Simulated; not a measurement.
# SrAgPd in the AlB2 type: lattice stability ahead of a resistivity run

Question: is the lattice of SrAgPd in the AlB2 type stable, and if so, what are its coupling constant and resistivity?

Main program and level: unnamed code; DFT PBE, scalar-relativistic, plane waves, PAW; PAW set soft_1.

The structure was built from a prototype and need not be the compound's stable phase.

## 1. The structure

Symmetry: P-6m2, No. 187, hexagonal system. The conventional cell has a = 4.591 Å, b = 4.591 Å, c = 4.821 Å, α = 90.00°, β = 90.00°, γ = 120.00°. Nearest to Sr lie 6 Pd at 3.58 Å and 6 Ag at 3.58 Å. Nearest to Ag lie 3 Pd at 2.65 Å and 6 Sr at 3.58 Å. Pd has 3 Ag at 2.65 Å and 6 Sr at 3.58 Å nearest. Farther neighbours are not listed.

## 2. Relaxing cell and atoms

The structure is brought to rest under this functional.

File input.yaml:

```yaml
crystal:
  lattice:
    - [4.59131, 0.0, 0.0]
    - [-2.29565, 3.97619, 0.0]
    - [0.0, 0.0, 4.82087]
  atoms:
    - { symbol: Sr, position: [0.0, 0.0, 0.0] }
    - { symbol: Ag, position: [0.33333333, 0.66666667, 0.5] }
    - { symbol: Pd, position: [0.66666667, 0.33333333, 0.5] }
kpoints:
  mp_grid: { grid: [9, 9, 6] }
hamiltonian:
  xc: pbe
  pseudopotentials: { kind: paw, paw: { folder: soft_1 } }
scf:
  occupations: { method: gaussian, width: 0.1 }
output:
  forces: true
  stress: true
  eigenvalues: true
relax:
  adjacent_minimum: "off"
  f_tol: 0.005
  max_steps: 80
  cell: { stress_tol: 0.05 }
```

Command:

```bash
$ dft run input.yaml --threads 4 --pin off --max-ram 12288MiB --backend cpu --events-out ev --progress --plain --runs-dir out
```

Numbers of over 12 decimals in the logs are rounded to 6 here.

What it wrote:

```text
Engine: dft, aarch64-unknown-linux-gnu
Pseudopotentials: kind: paw
Pseudopotential: Sr, paw, valence charge 10, recommended cutoff 420 eV (normal), soft_1/Sr.paw
Pseudopotential: Ag, paw, valence charge 19, recommended cutoff 420 eV (normal), soft_1/Ag.paw
Pseudopotential: Pd, paw, valence charge 18, recommended cutoff 420 eV (normal), soft_1/Pd.paw
Functional definition: PBE
  parameter kappa = 0.804
  parameter beta = 0.066725
  exchange = pbe_x(kappa = kappa, mu = beta*pi^2/3)
  correlation = pbe_c(beta = beta)
Crystal: 3 atoms, lattice volume = 88.009 Å³
Basis set: ecut = 420 eV, 1727 PW (Γ), exchange–correlation on 64×64×72 points (8 copies of the dense FFT grid, shifted against one another)
Bands: 29, of which v1, the nominal top of the filled ones, is band 24 counted from 1 (23 counted from 0)
Symmetry: 12 space group operations
Space group: P-6m2 (ITA 187), of the structure as read, at distance tolerance 4.4e-5 Å
k-points: 48 of 486 (time reversal used)
Non-local potential: Sr, projectors of the file, l = 0: 3, l = 1: 2, l = 2: 2
Non-local potential: Ag, projectors of the file, l = 0: 3, l = 1: 2, l = 2: 2, l = 3: 1
Non-local potential: Pd, projectors of the file, l = 0: 2, l = 1: 2, l = 2: 2, l = 3: 1
PAW form: soft (Blöchl's): semilocal exchange-correlation on the pseudo side does not see the compensation charge
PAW one-centre angular grid: Sr, 110 points (default); XC on 64 Gauss nodes
PAW one-centre angular grid: Ag, 590 points (default); XC on 64 Gauss nodes
PAW one-centre angular grid: Pd, 590 points (default); XC on 64 Gauss nodes
Initial density: superposition of atomic densities (chi_scale 0.1, normalization cell, long waves kept (reshape's long-wave potential 0.00 eV rms))
Initial wavefunctions: pseudopotential atomic-orbital guess
Functional: x = pbe(κ = 0.804, μ = 0.219515), c = pbe(β = 0.066725)
SCF iter   1: F=—  HF=-18122.097808 eV  |F-HF|=—  |Δ(HF+E_count)|=         —  Δρ=3.23e-1  dr2=1.90e2  ethr=3.10e-3  ⟨swp⟩=8.6  Hψ=7490  notcnv=0
preconditioner: auto → Kerker (q_TF=auto, 2.457 Å⁻¹)  [metal: Δε(μ)=0.012 eV  Ē_g=4.174 eV  σ=0.100 eV  W_gap=0.07  n_scr=20 (ndim 8)  ℏωp=19.0 eV  f_vac=0.000  D(μ)=7.69/eV (n_scr^D=84)]
SCF iter   2: F=—  HF=-18111.094854 eV  |F-HF|=—  |Δ(HF+E_count)|=    1.10e1  Δρ=1.24e-1  dr2=2.73e1  ethr=3.10e-3  ⟨swp⟩=3.4  Hψ=3353  notcnv=0  defer=12
SCF iter   3: F=—  HF=-18109.055585 eV  |F-HF|=—  |Δ(HF+E_count)|=    2.04e0  Δρ=3.41e-2  dr2=2.50e0  ethr=3.10e-3  ⟨swp⟩=2.3  Hψ=2289  notcnv=0  defer=38
SCF iter   4: F=—  HF=-18108.793288 eV  |F-HF|=—  |Δ(HF+E_count)|=   2.62e-1  Δρ=1.38e-2  dr2=4.73e-1  ethr=3.10e-3  ⟨swp⟩=1.8  Hψ=1740  notcnv=0  defer=38
SCF iter   5: F=—  HF=-18108.725460 eV  |F-HF|=—  |Δ(HF+E_count)|=   6.78e-2  Δρ=4.20e-3  dr2=5.45e-2  ethr=1.01e-3  ⟨swp⟩=2.1  Hψ=1785  notcnv=0  defer=51
SCF iter   6: F=—  HF=-18108.714529 eV  |F-HF|=—  |Δ(HF+E_count)|=   1.09e-2  Δρ=1.29e-3  dr2=5.01e-3  ethr=1.16e-4  ⟨swp⟩=1.6  Hψ=1762  notcnv=0  defer=50
SCF iter   7: F=—  HF=-18108.713712 eV  |F-HF|=—  |Δ(HF+E_count)|=   8.17e-4  Δρ=5.75e-4  dr2=1.03e-3  ethr=1.07e-5  ⟨swp⟩=1.9  Hψ=1558  notcnv=0  defer=50
SCF iter   8: F=—  HF=-18108.713444 eV  |F-HF|=—  |Δ(HF+E_count)|=   2.68e-4  Δρ=1.75e-4  dr2=4.27e-5  ethr=2.19e-6  ⟨swp⟩=2.1  Hψ=2019  notcnv=0  defer=51
SCF iter   9: F=—  HF=-18108.713446 eV  |F-HF|=—  |Δ(HF+E_count)|=   1.97e-6  Δρ=8.32e-5  dr2=1.63e-5  ethr=9.08e-8  ⟨swp⟩=2.4  Hψ=2150  notcnv=0  defer=52
SCF iter  10: F=—  HF=-18108.713443 eV  |F-HF|=—  |Δ(HF+E_count)|=   3.12e-6  Δρ=2.99e-5  dr2=7.24e-7  ethr=3.47e-8  ⟨swp⟩=2.0  Hψ=2013  notcnv=0  defer=52
SCF iter  11: F=—  HF=-18108.713443 eV  |F-HF|=—  |Δ(HF+E_count)|=   7.04e-8  Δρ=9.93e-6  dr2=1.19e-7  ethr=2.13e-10  ⟨swp⟩=13.1  Hψ=7918  notcnv=0
SCF iter  12: F=-18108.713443 eV  HF=-18108.713443 eV  |F-HF|=7.28e-10  |Δ(HF+E_count)|=   8.46e-9  Δρ=2.05e-6  dr2=7.18e-9  ethr=2.13e-10  ⟨swp⟩=5.0  Hψ=4629  notcnv=0
SCF 1 converged in 12 iterations: F = -18108.713443 eV  dr2 = 7.18e-9
  greatest PAW one-centre occupation: 1.001 electrons in one spin orbital (limit 2), on the Ag atom at site 1 (counted from 0), in its partial waves of l = 0
relax step   1: F+E_penalty+E_count = -18108.71344337 eV  Δ(F+E_penalty+E_count) = +0.000e0 eV  max|allowed force component| = 2.891e-17 eV/Å  Δτ_max = 0.0000 Å  P = -3.052 GPa  Ω = 88.009 Å³  (12 SCF iters, dr2 threshold 1.00e-7 eV, accepted)
Crystal: 3 atoms, lattice volume = 83.131 Å³
Basis set: ecut = 420 eV, 1677 PW (Γ), exchange–correlation on 64×64×72 points (8 copies of the dense FFT grid, shifted against one another)
Initial density: handed on by an earlier stage of this run
Initial wavefunctions: those handed on with the density
iter 1 solved again at ethr=3.79e-4 eV; its pass at ethr=3.10e-3 eV (dr2=1.78e-1 eV) is discarded
SCF iter   1: F=—  HF=-18108.886869 eV  |F-HF|=—  |Δ(HF+E_count)|=         —  Δρ=1.02e-2  dr2=1.78e-1  ethr=3.79e-4  ⟨swp⟩=1.0  Hψ=7117  notcnv=0
preconditioner: auto → Kerker (q_TF=auto, 2.481 Å⁻¹)  [metal: Δε(μ)=0.018 eV  Ē_g=8.985 eV  σ=0.100 eV  W_gap=0.10  n_scr=20 (ndim 8)  ℏωp=21.9 eV  f_vac=0.000  D(μ)=1.52/eV (n_scr^D=8)]
SCF iter   2: F=—  HF=-18108.865647 eV  |F-HF|=—  |Δ(HF+E_count)|=   2.12e-2  Δρ=4.47e-3  dr2=4.43e-2  ethr=3.79e-4  ⟨swp⟩=1.0  Hψ=1393  notcnv=0
SCF iter   3: F=—  HF=-18108.857648 eV  |F-HF|=—  |Δ(HF+E_count)|=   8.00e-3  Δρ=1.29e-3  dr2=4.94e-3  ethr=9.43e-5  ⟨swp⟩=1.5  Hψ=1430  notcnv=0
SCF iter   4: F=—  HF=-18108.856507 eV  |F-HF|=—  |Δ(HF+E_count)|=   1.14e-3  Δρ=4.69e-4  dr2=2.77e-4  ethr=1.05e-5  ⟨swp⟩=2.1  Hψ=1832  notcnv=0
SCF iter   5: F=—  HF=-18108.856460 eV  |F-HF|=—  |Δ(HF+E_count)|=   4.63e-5  Δρ=1.40e-4  dr2=1.96e-5  ethr=5.90e-7  ⟨swp⟩=2.2  Hψ=2060  notcnv=0
SCF iter   6: F=—  HF=-18108.856463 eV  |F-HF|=—  |Δ(HF+E_count)|=   2.23e-6  Δρ=7.43e-5  dr2=3.57e-6  ethr=4.16e-8  ⟨swp⟩=2.0  Hψ=2424  notcnv=0
SCF iter   7: F=—  HF=-18108.856462 eV  |F-HF|=—  |Δ(HF+E_count)|=   7.45e-7  Δρ=1.74e-5  dr2=3.55e-7  ethr=7.60e-9  ⟨swp⟩=2.0  Hψ=2284  notcnv=0
SCF iter   8: F=-18108.856462 eV  HF=-18108.856462 eV  |F-HF|=7.13e-10  |Δ(HF+E_count)|=   4.93e-8  Δρ=4.60e-6  dr2=1.98e-8  ethr=6.38e-10  ⟨swp⟩=7.0  Hψ=5815  notcnv=0
SCF 2 converged in 8 iterations: F = -18108.856462 eV  dr2 = 1.98e-8
relax step   2: F+E_penalty+E_count = -18108.85646188 eV  Δ(F+E_penalty+E_count) = -1.430e-1 eV  max|allowed force component| = 8.654e-17 eV/Å  Δτ_max = 0.0000 Å  P = -1.541 GPa  Ω = 83.131 Å³  energy of the carried Pulay correction = +9.541e-4 eV  (8 SCF iters, dr2 threshold 3.00e-7 eV, accepted)
Crystal: 3 atoms, lattice volume = 79.422 Å³
[...]
SCF iter   2: F=—  HF=-18108.950632 eV  |F-HF|=—  |Δ(HF+E_count)|=   1.22e-2  Δρ=3.64e-3  dr2=2.52e-2  ethr=2.07e-4  ⟨swp⟩=1.0  Hψ=1394  notcnv=0
SCF iter   3: F=—  HF=-18108.945886 eV  |F-HF|=—  |Δ(HF+E_count)|=   4.75e-3  Δρ=1.03e-3  dr2=2.73e-3  ethr=5.35e-5  ⟨swp⟩=1.6  Hψ=1483  notcnv=0
SCF iter   4: F=—  HF=-18108.945297 eV  |F-HF|=—  |Δ(HF+E_count)|=   5.89e-4  Δρ=3.95e-4  dr2=1.82e-4  ethr=5.81e-6  ⟨swp⟩=2.1  Hψ=1850  notcnv=0
SCF iter   5: F=—  HF=-18108.945272 eV  |F-HF|=—  |Δ(HF+E_count)|=   2.53e-5  Δρ=1.56e-4  dr2=2.19e-5  ethr=3.87e-7  ⟨swp⟩=2.3  Hψ=2174  notcnv=0
SCF iter   6: F=—  HF=-18108.945270 eV  |F-HF|=—  |Δ(HF+E_count)|=   2.13e-6  Δρ=5.71e-5  dr2=2.62e-6  ethr=4.67e-8  ⟨swp⟩=2.0  Hψ=2402  notcnv=0
SCF iter   7: F=-18108.945270 eV  HF=-18108.945270 eV  |F-HF|=1.49e-7  |Δ(HF+E_count)|=   1.00e-7  Δρ=1.41e-5  dr2=2.83e-7  ethr=6.38e-10  ⟨swp⟩=5.3  Hψ=7314  notcnv=0
SCF 3 converged in 7 iterations: F = -18108.945270 eV  dr2 = 2.83e-7
relax step   3: F+E_penalty+E_count = -18108.94526953 eV  Δ(F+E_penalty+E_count) = -8.881e-2 eV  max|allowed force component| = 4.780e-17 eV/Å  Δτ_max = 0.0000 Å  P = -0.333 GPa  Ω = 79.422 Å³  energy of the carried Pulay correction = +1.685e-3 eV  (7 SCF iters, dr2 threshold 3.00e-7 eV, accepted)
[...]
relax step   4: F+E_penalty+E_count = -18108.99038882 eV  Δ(F+E_penalty+E_count) = -4.512e-2 eV  max|allowed force component| = 9.445e-17 eV/Å  Δτ_max = 0.0000 Å  P = -0.016 GPa  Ω = 77.070 Å³  energy of the carried Pulay correction = +2.109e-3 eV  (7 SCF iters, dr2 threshold 3.00e-7 eV, accepted)
[...]
relax step   5: F+E_penalty+E_count = -18108.99282907 eV  Δ(F+E_penalty+E_count) = -2.440e-3 eV  max|allowed force component| = 4.549e-17 eV/Å  Δτ_max = 0.0000 Å  P = +0.050 GPa  Ω = 76.295 Å³  energy of the carried Pulay correction = +2.246e-3 eV  (7 SCF iters, dr2 threshold 3.00e-7 eV, accepted)
[...]
relax step   6: F+E_penalty+E_count = -18108.99308766 eV  Δ(F+E_penalty+E_count) = -2.586e-4 eV  max|allowed force component| = 2.544e-17 eV/Å  Δτ_max = 0.0000 Å  P = -0.016 GPa  Ω = 76.541 Å³  energy of the carried Pulay correction = +2.197e-3 eV  (6 SCF iters, dr2 threshold 1.20e-7 eV, accepted)
Basis set: ecut = 420 eV, 1483 PW (Γ), exchange–correlation on 64×64×60 points (8 copies of the dense FFT grid, shifted against one another)
Initial wavefunctions: pseudopotential atomic-orbital guess (no wavefunctions were taken with the density)
iter 1 solved again at ethr=1.80e-5 eV; its pass at ethr=3.10e-3 eV (dr2=8.46e-3 eV) is discarded
SCF iter   1: F=—  HF=-18108.991474 eV  |F-HF|=—  |Δ(HF+E_count)|=         —  Δρ=2.37e-4  dr2=7.08e-6  ethr=1.80e-5  ⟨swp⟩=2.4  Hψ=9192  notcnv=0
eigensolver tolerance schedule: the retry pair's looser diagonalisation over-reported the residual by 1193.19 of it (diagonalisation noise at an unbounded share of the residual, at the tolerance the schedule requests for it); recorded, not acted on — ethr = c·dr2/N_el stays at c = 1.0e-1
preconditioner: auto → Kerker (q_TF=auto, 2.515 Å⁻¹)  [metal: Δε(μ)=0.044 eV  Ē_g=9.315 eV  σ=0.100 eV  W_gap=0.24  n_scr=20 (ndim 8)  ℏωp=22.9 eV  f_vac=0.000  D(μ)=1.16/eV (n_scr^D=8)]
SCF iter   2: F=—  HF=-18108.991578 eV  |F-HF|=—  |Δ(HF+E_count)|=   1.04e-4  Δρ=1.18e-4  dr2=2.22e-6  ethr=1.51e-8  ⟨swp⟩=3.1  Hψ=3269  notcnv=0
SCF iter   3: F=—  HF=-18108.991578 eV  |F-HF|=—  |Δ(HF+E_count)|=   2.83e-7  Δρ=5.14e-5  dr2=3.79e-7  ethr=4.72e-9  ⟨swp⟩=2.0  Hψ=1814  notcnv=0
SCF iter   4: F=—  HF=-18108.991580 eV  |F-HF|=—  |Δ(HF+E_count)|=   1.96e-6  Δρ=1.17e-5  dr2=8.98e-8  ethr=8.05e-10  ⟨swp⟩=2.0  Hψ=2266  notcnv=0
SCF iter   5: F=—  HF=-18108.991580 eV  |F-HF|=—  |Δ(HF+E_count)|=   1.02e-8  Δρ=2.67e-6  dr2=6.67e-9  ethr=1.91e-10  ⟨swp⟩=2.8  Hψ=2387  notcnv=0
SCF iter   6: F=—  HF=-18108.991580 eV  |F-HF|=—  |Δ(HF+E_count)|=  8.44e-10  Δρ=9.14e-7  dr2=1.49e-9  ethr=1.42e-11  ⟨swp⟩=2.0  Hψ=1737  notcnv=0
SCF iter   7: F=—  HF=-18108.991580 eV  |F-HF|=—  |Δ(HF+E_count)|=  2.91e-10  Δρ=3.84e-7  dr2=2.36e-10  ethr=3.16e-12  ⟨swp⟩=2.3  Hψ=1838  notcnv=0
SCF iter   8: F=-18108.991580 eV  HF=-18108.991580 eV  |F-HF|=3.64e-12  |Δ(HF+E_count)|=  5.82e-11  Δρ=7.11e-8  dr2=5.43e-12  ethr=1.00e-12  ⟨swp⟩=5.8  Hψ=7501  notcnv=0
SCF 7 converged in 8 iterations: F = -18108.991580 eV  dr2 = 5.43e-12
relax step   7: F+E_penalty+E_count = -18108.99158003 eV  Δ(F+E_penalty+E_count) = +1.508e-3 eV  max|allowed force component| = 3.855e-17 eV/Å  Δτ_max = 0.0000 Å  P = -0.028 GPa  Ω = 76.541 Å³  stress off target by 3.56e-2 GPa  SCF on the basis re-selected at this cell (its energy is not comparable with the rows above)  (8 SCF iters)
basis re-selected at this cell: Δ(F+E_penalty+E_count) = +1.508e-3 eV, ΔP = -0.012 GPa vs the last step (what re-selecting the basis moved, of the pressure what is left beyond the Pulay correction that the steps carried, after the strain that the cell walked since its last selection, with what the two solves' SCF thresholds leave and, on support functions, any second-order correction that the steps lacked; it is no measure of the basis error at this ecutwfc). The dense FFT grid was sized anew with the basis: this SCF ran on 32×32×30 points, the steps before it on 32×32×36, so part of this shift can come from that change (see relax.cell in the input reference). [rest of the remark cut]
SCF converged after 8 iterations
Free energy (F): -18108.991580 eV
Harris-Foulkes:  -18108.991580 eV  (|F-HF|=3.64e-12)
Internal energy: -18108.985778 eV  (E = F + TS)
E sigma→0 (E₀):  -18108.988679 eV
Entropy (-TS):   -0.005802 eV (-1.934 meV/atom)
Fermi energy:    10.921809 eV
--- Per-component energies (eV) ---
  E_band       = -710.249123
  E_kinetic    = 1152.855596
  E_local      = -6537.057061  (includes V_loc(G=0)·N_el)
  E_nonlocal   = 635.646755
  E_hartree    = 2771.966006
  E_xc         = -472.653103
  E_vxc        = -531.555028  (∫ρ·V_xc dr)
  E_paw        = -10458.801314  (= ΣΔE_a)
  E_vpaw       = -974.072066  (= ΣTr[D̂ρ^β])
  E_aug_tail   = 0.000585  (compensation charges beyond the density's cutoff)
  E_ewald      = -5200.943241
  E_smearing   = -0.005802  (= −TS)
  E_closure    = 0.000000  (closes the sum)
  Σ components = -18108.991580   (vs F -18108.991580, Δ=0.00e0)
--- Forces (eV/Å), atoms counted from 1 ---
  atom   1  Sr    -0.00000000     0.00000000     0.00000000
  atom   2  Ag     0.00000000    -0.00000000    -0.00000000
  atom   3  Pd    -0.00000000     0.00000000     0.00000000
  max |Σ_I F_I| component: 2.31e-17 eV/Å
--- Stress (GPa, compression-positive) ---
       -0.035565      -0.000000       0.000000
       -0.000000      -0.035565      -0.000000
        0.000000       0.000000      -0.012483
  P = ⅓ Tr σ = -0.0279 GPa (-0.279 kbar)
--- Band table (eV; the first three rows and the last of 48) ---
  k-point 0: bands = [... 20 lower, 8.8096, 9.1823, 9.1823, 13.0523, 13.0523, 13.5672, 15.4863, 16.4264, ... 1 higher]
  k-point 1: bands = [... 20 lower, 8.9279, 9.1546, 9.1546, 13.0383, 13.4305, 13.4305, 15.1094, 15.9143, ... 1 higher]
  k-point 2: bands = [... 20 lower, 9.0928, 9.0928, 9.1779, 11.1890, 14.4221, 14.4221, 15.3256, 15.3256, ... 1 higher]
  k-point 47: bands = [... 20 lower, 9.1906, 9.7916, 9.9987, 10.2267, 12.2675, 12.3746, 12.4436, 16.1301, ... 1 higher]
--- Relaxed structure (6 steps of the walk, 6 accepted, 1 SCFs on fresh bases) ---
  F+E_penalty+E_count = -18108.99158003 eV   max|allowed force component| = 3.855e-17 eV/Å   (the final SCF, on the basis selected at the relaxed cell)
  cell:  # Å, volume = 76.5407 Å³
    - [4.671937, -2.9374453034846995e-6, -1.2107166761132036e-17]
    - [-2.335966, 4.046018, 6.0535767881292075e-18]
    - [-1.2712512348908081e-17, 0, 4.049186]
  atoms:
    - { symbol: Sr, position: [0, 0, 0] }
    - { symbol: Ag, position: [0.333333, 0.666667, 0.5] }
    - { symbol: Pd, position: [0.666667, 0.333333, 0.5] }
```

Wall time 28 s (4 threads of Arm Neoverse V1, shared host); peak memory 0.51 GiB.

Relaxation path:

```tsv
step	energy less that of the first step (eV)	largest force component (eV/Å)	pressure (GPa)	volume (Å³)
1	0.0000	0.0000	-3.05	88.01
2	-0.1430	0.0000	-1.54	83.13
3	-0.2318	0.0000	-0.33	79.42
4	-0.2769	0.0000	-0.02	77.07
5	-0.2794	0.0000	0.05	76.30
6	-0.2796	0.0000	-0.02	76.54
7*	-0.2781	0.0000	-0.03	76.54
```

Relaxation steps marked * repeat the geometry before them on a plane-wave basis chosen anew for their cell, so energy and pressure can jump there.

The run keeps the 12 symmetry operations that it works with, so distortions that break them were not tested.

```tsv
cell as run	before	after	change
a (Å)	4.591	4.672	+1.8 %
b (Å)	4.591	4.672	+1.8 %
c (Å)	4.821	4.049	-16.0 %
volume (Å³/atom)	29.34	25.51	-13.0 %
```

Final coordinates:

```
Sr Ag Pd
1.0
     4.67194    0.00000    0.00000
    -2.33597    4.04602    0.00000
     0.00000    0.00000    4.04919
Sr Ag Pd
1 1 1
Direct
  0.00000 0.00000 0.00000
  0.33333 0.66667 0.50000
  0.66667 0.33333 0.50000
```

This step gave:

```
pressure          : -0.02787 GPa
volume per atom   : 25.51 Å³/atom
metallic on mesh  : yes
gap on the k-mesh : 0 eV
```

The largest force is now zero by symmetry and the largest stress component 0.036 GPa.

## 3. Relaxing cell and atoms

The cell moved far, so the relaxation is started again from the new cell to confirm it.

input.yaml, the sections that differ from step 2:

```yaml
crystal:
  lattice:
    - [4.6719369008, -2.9374e-06, 0.0]
    - [-2.3359659065, 4.0460175097, 0.0]
    - [0.0, 0.0, 4.0491863837]
  atoms:
    - { symbol: Sr, position: [0.0, 0.0, 0.0] }
    - { symbol: Ag, position: [0.3333333333, 0.6666666667, 0.5] }
    - { symbol: Pd, position: [0.6666666667, 0.3333333333, 0.5] }
kpoints:
  mp_grid: { grid: [9, 9, 8] }
# hamiltonian, scf, output, relax: as in step 2
```

What it wrote:

```text
[the first part of the log is left out]
  E_vxc        = -531.510289  (∫ρ·V_xc dr)
  E_paw        = -10458.776135  (= ΣΔE_a)
  E_vpaw       = -974.031856  (= ΣTr[D̂ρ^β])
  E_aug_tail   = 0.000590  (compensation charges beyond the density's cutoff)
  E_ewald      = -5182.569948
  E_smearing   = -0.005224  (= −TS)
  E_closure    = -0.000000  (closes the sum)
  Σ components = -18108.985844   (vs F -18108.985844, Δ=0.00e0)
[...]
--- Stress (GPa, compression-positive) ---
       -0.036276       0.000000       0.000000
        0.000000      -0.036276       0.000000
        0.000000       0.000000      -0.043456
  P = ⅓ Tr σ = -0.0387 GPa (-0.387 kbar)
--- Band table (eV; the first three rows and the last of 60) ---
[...]
--- Relaxed structure (3 steps of the walk, 3 accepted, 1 SCFs on fresh bases) ---
[...]
cell:  # Å, volume = 76.9221 Å³
    - [4.659339, -2.9295006207706634e-6, -6.680978130670397e-19]
    - [-2.329667, 4.035107, 3.3404854275256287e-19]
    - [-5.790430446904766e-19, 0, 4.091398]
  atoms:
    - { symbol: Sr, position: [0, 0, 0] }
    - { symbol: Ag, position: [0.333333, 0.666667, 0.500000] }
    - { symbol: Pd, position: [0.666667, 0.333333, 0.500000] }
```

Run time: 18 s. Hardware: 4 threads; peak memory 0.5 GiB; 67 s of CPU time.

Relaxation path:

```tsv
step	energy less that of the first step (eV)	largest force component (eV/Å)	pressure (GPa)	volume (Å³)
1	0.0000	0.0000	0.00	76.54
2	-0.0006	0.0000	0.04	76.64
3	-0.0008	0.0000	-0.04	76.92
4	-0.0008	0.0000	-0.04	76.92
```

The log counts 1 steps on a newly chosen plane-wave basis, not all of them marked here; energy and pressure can jump at such steps.

```tsv
conventional cell, symmetrised	before	after	change
a (Å)	4.672	4.659	-0.3 %
b (Å)	4.672	4.659	-0.3 %
c (Å)	4.049	4.091	+1.0 %
volume (Å³/atom)	25.51	25.64	+0.5 %
```

Final coordinates:

```
Sr Ag Pd
1.0
     4.65934    0.00000    0.00000
    -2.32967    4.03511    0.00000
     0.00000    0.00000    4.09140
Sr Ag Pd
1 1 1
Cartesian
  0.0000 0.0000 0.0000
  0.0000 2.6901 2.0457
  2.3297 1.3450 2.0457
```

Numbers from this step:

* pressure: -0.03867 GPa
* volume per atom: 25.64 Å³/atom

The largest force is now zero by symmetry and the largest stress component 0.043 GPa.

[end of part 1 of 3]

[Logs are printed without paths, hosts, clocks, repeated set-up lines and the standing remarks that a program may print on its own settings, such as how far it seeks lower states.]

[Hosts, paths, dates, database ids (printed as entryN), source tags and the programs' standing remarks are cut or masked in the printed files.]
